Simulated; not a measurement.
# I(V) of V(110) + 3 layers Cr(110) / 5.0 Å vacuum / V(110), part 2 of 2

Aim: the current through V(110) + 3 layers Cr(110) / 5.0 Å vacuum / V(110) against voltage, with the density solved under bias.

unnamed code; plane-wave DFT, PBE, PAW files; density and current solved under bias between two reservoirs (Landauer), atoms on ideal sites; PAW set soft_1 (the session's first sound run).

So far. Step 2 (The bias sweep): The biased cycles converged, and the potential of a lead differs from one period to the next by at most 55 meV, more than the few hundredths of an eV wanted.

### 4. The same junction, with changed settings

The run is repeated with changed settings as a check of sensitivity.

This step: plane-wave DFT, PBE, PAW files; density and current solved under bias between two reservoirs (Landauer), atoms on ideal sites; changed: output.current_voltage.de = 0.02, output.current_voltage.bias = [-0.3, 1.2, 2.0]; PAW set soft_1.

Input file input.yaml:

```yaml
crystal:
  lattice:
    - [1.513, -2.1397051199, 0.0]
    - [1.513, 2.1397051199, 0.0]
    - [0.0, 0.0, 71.7738637686]
  atoms:
    - { symbol: V, position: [0.0, 0.0, 0.097528538] }
    - { symbol: V, position: [0.5, 0.5, 0.1273402969] }
    - { symbol: V, position: [0.0, 0.0, 0.1571520557] }
    - { symbol: V, position: [0.5, 0.5, 0.1869638146] }
    - { symbol: V, position: [0.0, 0.0, 0.2167755735] }
    - { symbol: V, position: [0.5, 0.5, 0.2465873324] }
    - { symbol: V, position: [0.0, 0.0, 0.2763990912] }
    - { symbol: V, position: [0.5, 0.5, 0.3062108501] }
    - { symbol: V, position: [0.0, 0.0, 0.336022609] }
    - { symbol: V, position: [0.5, 0.5, 0.3658343678] }
    - { symbol: V, position: [0.0, 0.0, 0.3956461267] }
    - { symbol: V, position: [0.5, 0.5, 0.4254578856] }
    - { symbol: Cr, position: [0.0, 0.0, 0.4532667866] }
    - { symbol: Cr, position: [0.5, 0.5, 0.4790728298] }
    - { symbol: Cr, position: [0.0, 0.0, 0.504878873] }
    - { symbol: V, position: [0.0, 0.0, 0.5745421144] }
    - { symbol: V, position: [0.5, 0.5, 0.6043538733] }
    - { symbol: V, position: [0.0, 0.0, 0.6341656322] }
    - { symbol: V, position: [0.5, 0.5, 0.663977391] }
    - { symbol: V, position: [0.0, 0.0, 0.6937891499] }
    - { symbol: V, position: [0.5, 0.5, 0.7236009088] }
    - { symbol: V, position: [0.0, 0.0, 0.7534126676] }
    - { symbol: V, position: [0.5, 0.5, 0.7832244265] }
    - { symbol: V, position: [0.0, 0.0, 0.8130361854] }
    - { symbol: V, position: [0.5, 0.5, 0.8428479443] }
    - { symbol: V, position: [0.0, 0.0, 0.8726597031] }
    - { symbol: V, position: [0.5, 0.5, 0.902471462] }
kpoints:
  mp_grid: { grid: [8, 8, 1] }
hamiltonian:
  xc: pbe
  pseudopotentials: { kind: paw, paw: { folder: soft_1 } }
scf:
  occupations: { method: fermi_dirac, width: 0.1 }
  max_iter: 80
output:
  current_voltage:
    leads: [[5, 7], [20, 22]]
    bias: [-0.3, 1.2, 2.0]
    kmesh: [22, 22]
    de: 0.02
    electrode_ends: [14, 15]
  write_potential: true
  write_density: true
  volumetric_format: npy
```

Launch:

```console
dft run input.yaml --threads 4 --pin off --max-ram 15360MiB --backend cpu --events-out ev --progress --plain --runs-dir out
```

Numbers of over 12 decimals in the logs are rounded to 6 here.

The program printed:

```text
[...]
Crystal: 27 atoms, lattice volume = 464.718 Å³
Basis set: ecut = 420 eV, 9101 PW (Γ)
Bands: 213, of which v1, the nominal top of the filled ones, is band 177 counted from 1 (176 counted from 0)
Symmetry: 4 space group operations
[...]
k-points: 21 of 64
[...]
SCF iter   1: F=—  HF=-80066.004385 eV  |F-HF|=—  |Δ(HF+E_count)|=         —  Δρ=1.98e-1  dr2=8.63e3  ethr=3.10e-3  ⟨swp⟩=8.9  Hψ=19258  notcnv=0
[...]
SCF iter  16: F=-80027.362163 eV  HF=-80027.362163 eV  |F-HF|=8.03e-8  |Δ(HF+E_count)|=   1.38e-8  Δρ=1.76e-6  dr2=8.84e-8  ethr=2.82e-11  ⟨swp⟩=26.8  Hψ=27163  notcnv=0
SCF 1 converged in 16 iterations: F = -80027.362163 eV  dr2 = 8.84e-8
[...]
bias +0 V, iteration  1: dr2 1.87e-1 eV, mean Fermi level 12.0532 eV
bias +0 V, iteration  2: dr2 1.61e-3 eV, mean Fermi level 12.0546 eV
bias +0 V, iteration  3: dr2 8.12e-4 eV, mean Fermi level 12.0530 eV
bias +0 V, iteration  4: dr2 1.31e-4 eV, mean Fermi level 12.0539 eV
bias +0 V, iteration  5: dr2 2.92e-5 eV, mean Fermi level 12.0540 eV
bias +0 V, iteration  6: dr2 2.58e-6 eV, mean Fermi level 12.0541 eV
bias +0 V, iteration  7: dr2 6.94e-8 eV, mean Fermi level 12.0541 eV
bias -0.3 V, iteration  1: dr2 1.10e3 eV, mean Fermi level 12.0726 eV
bias -0.3 V, iteration  2: dr2 2.14e2 eV, mean Fermi level 12.0658 eV
bias -0.3 V, iteration  3: dr2 1.29e0 eV, mean Fermi level 12.0645 eV
bias -0.3 V, iteration  4: dr2 5.25e-3 eV, mean Fermi level 12.0646 eV
bias -0.3 V, iteration  5: dr2 5.14e-4 eV, mean Fermi level 12.0644 eV
bias -0.3 V, iteration  6: dr2 3.57e-4 eV, mean Fermi level 12.0642 eV
bias -0.3 V, iteration  7: dr2 3.93e-5 eV, mean Fermi level 12.0641 eV
bias -0.3 V, iteration  8: dr2 1.70e-6 eV, mean Fermi level 12.0641 eV
bias -0.3 V, iteration  9: dr2 4.75e-8 eV, mean Fermi level 12.0641 eV
bias +1.2 V, iteration  1: dr2 4.28e3 eV, mean Fermi level 12.0621 eV
bias +1.2 V, iteration  2: dr2 3.13e2 eV, mean Fermi level 12.0178 eV
bias +1.2 V, iteration  3: dr2 1.17e1 eV, mean Fermi level 12.0127 eV
bias +1.2 V, iteration  4: dr2 1.13e0 eV, mean Fermi level 12.0159 eV
bias +1.2 V, iteration  5: dr2 2.13e-1 eV, mean Fermi level 12.0142 eV
bias +1.2 V, iteration  6: dr2 2.31e-2 eV, mean Fermi level 12.0138 eV
bias +1.2 V, iteration  7: dr2 7.82e-3 eV, mean Fermi level 12.0130 eV
bias +1.2 V, iteration  8: dr2 7.98e-4 eV, mean Fermi level 12.0125 eV
bias +1.2 V, iteration  9: dr2 1.62e-4 eV, mean Fermi level 12.0125 eV
bias +1.2 V, iteration 10: dr2 1.90e-5 eV, mean Fermi level 12.0124 eV
bias +1.2 V, iteration 11: dr2 1.71e-5 eV, mean Fermi level 12.0123 eV
bias +1.2 V, iteration 12: dr2 7.71e-7 eV, mean Fermi level 12.0123 eV
bias +1.2 V, iteration 13: dr2 3.13e-7 eV, mean Fermi level 12.0123 eV
bias +1.2 V, iteration 14: dr2 1.11e-7 eV, mean Fermi level 12.0123 eV
bias +1.2 V, iteration 15: dr2 2.26e-8 eV, mean Fermi level 12.0123 eV
bias +2 V, iteration  1: dr2 6.08e0 eV, mean Fermi level 11.9867 eV
bias +2 V, iteration  2: dr2 4.89e-1 eV, mean Fermi level 11.9910 eV
bias +2 V, iteration  3: dr2 4.58e-1 eV, mean Fermi level 11.9882 eV
bias +2 V, iteration  4: dr2 1.70e-2 eV, mean Fermi level 11.9889 eV
bias +2 V, iteration  5: dr2 2.34e-3 eV, mean Fermi level 11.9893 eV
bias +2 V, iteration  6: dr2 2.50e-3 eV, mean Fermi level 11.9887 eV
bias +2 V, iteration  7: dr2 6.58e-4 eV, mean Fermi level 11.9888 eV
bias +2 V, iteration  8: dr2 1.14e-4 eV, mean Fermi level 11.9889 eV
bias +2 V, iteration  9: dr2 4.27e-6 eV, mean Fermi level 11.9889 eV
bias +2 V, iteration 10: dr2 1.57e-6 eV, mean Fermi level 11.9889 eV
bias +2 V, iteration 11: dr2 1.08e-7 eV, mean Fermi level 11.9889 eV
bias +2 V, iteration 12: dr2 9.69e-8 eV, mean Fermi level 11.9889 eV
transmission: 553 of 5453 steps passed
transmission: 1094 of 5453 steps passed
[...]
transmission: 5453 of 5453 steps passed
[...]
SCF converged after 16 iterations
Free energy (F): -80027.362163 eV
[...]
Internal energy: -80025.904502 eV  (E = F + TS)
E sigma→0 (E₀):  -80026.633332 eV
Entropy (-TS):   -1.457661 eV (-53.987 meV/atom)
Fermi energy:    12.050432 eV
[...]
--- Band table (eV; the first three rows and the last of 21) ---
  k-point 0: bands = [... 173 lower, 12.3036, 12.3146, 12.3318, 12.3423, 12.3457, 12.3508, 12.4052, 12.4063, ... 32 higher]
  k-point 1: bands = [... 173 lower, 12.0910, 12.0980, 12.1229, 12.1778, 12.1827, 12.1985, 12.2316, 12.2414, ... 32 higher]
  k-point 2: bands = [... 173 lower, 11.6901, 11.6984, 11.7287, 11.7386, 11.7918, 11.8047, 11.8433, 11.8460, ... 32 higher]
  k-point 20: bands = [... 173 lower, 12.9954, 13.0514, 13.0538, 13.0551, 13.3137, 13.3997, 13.4804, 13.4923, ... 32 higher]
--- Current–voltage curve ---
[...]
electrodes : end at 36.24 and 41.24 Å
  density    : 464 bands, filled at a thermal energy of 1.000e-1 eV; current at 300 K
[...]
-0.3    -2.4480e-6          -2.0781e-6           -2.4483e-6       6.3319e-9     -0.277          -1.92e-3           29.5   9
[...]
At 0 V the conductance is 9.4349e-6 S, 1.4572e14 S/m².
```

It took 61 min on 4 threads of Arm Neoverse V1, shared host; peak memory 6.9 GiB; 3.9 h of CPU time.

Numbers from this step:

| Quantity | Value |
| --- | --- |
| conductance at 0 V per cell | 0.1218 G₀ |
| current at -0.3 V | -2.45e-6 A |
| voltage drop at -0.3 V | -0.2766 V |
| current at 1.2 V | 3.63e-6 A |
| voltage drop at 1.2 V | 1.155 V |
| current at 2 V | 4.90e-6 A |
| voltage drop at 2 V | 1.953 V |
| I/V at the lowest positive bias, per cell | 0.03903 G₀ |

Cell area 6.475 Å². Table of current through one cell, I by bias:

```tsv
bias (V)	current through one cell, I (μA)
-0.300	-2.45
0.000	0
1.200	3.63
2.000	4.90
```

Curves for up to five of the biases; the window between the two Fermi levels is ±V/2. Transmission per spin, zone mean against energy, zero at the mean Fermi level; read off at these points:

```tsv
energy (eV)	0 V	-0.3 V	1.2 V	2 V
-1.20	-	-	-	0.0279
-1.10	-	-	-	0.0187
-1.00	-	-	-	0.0109
-0.90	-	-	-	0.0130
-0.80	-	-	0.00570	0.00544
-0.70	-	-	0.0146	0.00295
-0.60	-	-	0.0308	0.00136
-0.52	-	-	0.0528	4.9e-4
-0.50	-	-	0.0493	8.6e-4
-0.40	-	0.0631	0.0457	0.00345
-0.30	-	0.0791	0.0454	0.00240
-0.20	0.130	0.0832	0.0440	0.00319
-0.10	0.132	0.106	0.0259	0.00773
0.00	0.120	0.105	0.0127	0.0172
0.02	0.120	0.113	0.0123	0.0180
0.06	0.132	0.111	0.0161	0.0195
0.10	0.125	0.109	0.0201	0.0266
0.14	0.128	0.101	0.0203	0.0438
0.20	0.107	0.0844	0.0188	0.0577
0.30	-	0.0626	0.0348	0.0532
0.40	-	0.0510	0.0596	0.0632
0.44	-	-	0.0607	0.0669
0.50	-	-	0.0672	0.0474
0.56	-	-	0.0797	0.0489
0.60	-	-	0.0731	0.0498
0.70	-	-	0.0662	0.0541
0.80	-	-	0.0711	0.0931
0.90	-	-	-	0.0840
0.94	-	-	-	0.0952
1.00	-	-	-	0.0759
1.10	-	-	-	0.0768
1.20	-	-	-	0.0839
```

Table of open channels of the leads at 0 V, zone mean by energy, zero at the Fermi level:

```tsv
energy (eV)	channels left	channels right
-0.260	1.97	1.96
-0.240	1.98	1.96
-0.220	1.98	1.98
-0.180	1.96	1.98
-0.160	1.91	1.90
-0.140	1.90	1.89
-0.120	1.87	1.87
-0.080	1.80	1.80
-0.060	1.76	1.76
-0.040	1.73	1.69
-0.020	1.70	1.70
0.000	1.69	1.69
0.020	1.66	1.66
0.040	1.64	1.64
0.060	1.60	1.60
0.080	1.56	1.55
0.120	1.44	1.44
0.140	1.41	1.41
0.160	1.39	1.39
0.180	1.37	1.37
0.220	1.28	1.28
0.240	1.23	1.23
0.260	1.19	1.18
```

The Hartree potential energy less that at 0 V, planar mean by z:

```tsv
z (Å)	-0.3 V (eV)	1.2 V (eV)	2 V (eV)
0.0	0.00823	-0.0415	-0.0587
2.5	-0.0682	0.265	0.451
5.0	-0.136	0.537	0.902
7.5	-0.140	0.558	0.935
10.0	-0.140	0.558	0.934
12.5	-0.139	0.557	0.934
15.0	-0.138	0.555	0.931
17.5	-0.137	0.548	0.925
20.0	-0.136	0.539	0.915
22.5	-0.130	0.537	0.911
25.0	-0.126	0.532	0.903
27.5	-0.126	0.532	0.903
30.0	-0.123	0.510	0.866
32.5	-0.110	0.463	0.787
35.0	-0.0934	0.449	0.722
37.5	-0.0573	0.338	0.608
40.0	0.0958	-0.361	-0.792
42.5	0.124	-0.537	-0.935
45.0	0.138	-0.604	-1.01
47.5	0.153	-0.624	-1.04
50.0	0.150	-0.625	-1.04
52.5	0.150	-0.629	-1.05
55.0	0.152	-0.632	-1.06
57.5	0.158	-0.639	-1.06
60.0	0.160	-0.641	-1.06
62.5	0.160	-0.641	-1.06
65.0	0.160	-0.642	-1.07
67.5	0.137	-0.555	-0.916
70.0	0.0626	-0.259	-0.421
```

With the changed settings the conductance at 0 V moves by -0.18 % from the earlier run's 1.5e14 S/m².

### 5. Outcome

```yaml
conductance_at_0_v: 1.5e14 S/m²
current_density_at_minus_1_v: -4.41e13 A/m²
current_density_at_minus_0p5_v: -4.45e13 A/m²
current_density_at_0p5_v: 4.84e13 A/m²
current_density_at_1_v: 6.65e13 A/m²
voltage_drop_at_1_v: 0.936 V
```

**Reading.** The junction passes 6.6e13 A/m² at 1 V and has a conductance of 1.5e14 S/m² at 0 V. With 0.12 G0 per surface cell the junction lies between tunnelling and contact. 93.6 % of the bias falls between the cuts in the two leads at 1 V, the rest at the reservoirs. From 0.5 to 1 V in size, I/V changes by a factor of 0.69 on the positive branch (sublinear) and 0.50 on the negative one (sublinear). The conductance at 0 V is 1.5 times I/V at 0.5 V: the 0 V transmission averaged over ±0.25 eV is 0.12; the step from there to 0.081 is the change of the transmission under bias. At ±1 V the current is 1.5 times larger when the lower lead has the higher Fermi level, and the half mesh gives the same sense (1.5). The leads' potential fails to repeat by up to 55 meV, more than the few hundredths of an eV wanted. On every other k-point the current differs by up to 16 % (at -0.5 V), so the mesh isn't converged. The runs have no spin polarisation, although Cr can order magnetically, which would change the channels. Cr(110) is stretched by 4.9 % in plane to fit V(110), at its own atomic volume.

[Logs are printed without paths, hosts, clocks, repeated set-up lines and the standing remarks that a program may print on its own settings, such as how far it seeks lower states.]

[Hosts, paths, dates, database ids (printed as entryN), source tags and the programs' standing remarks are cut or masked in the printed files.]
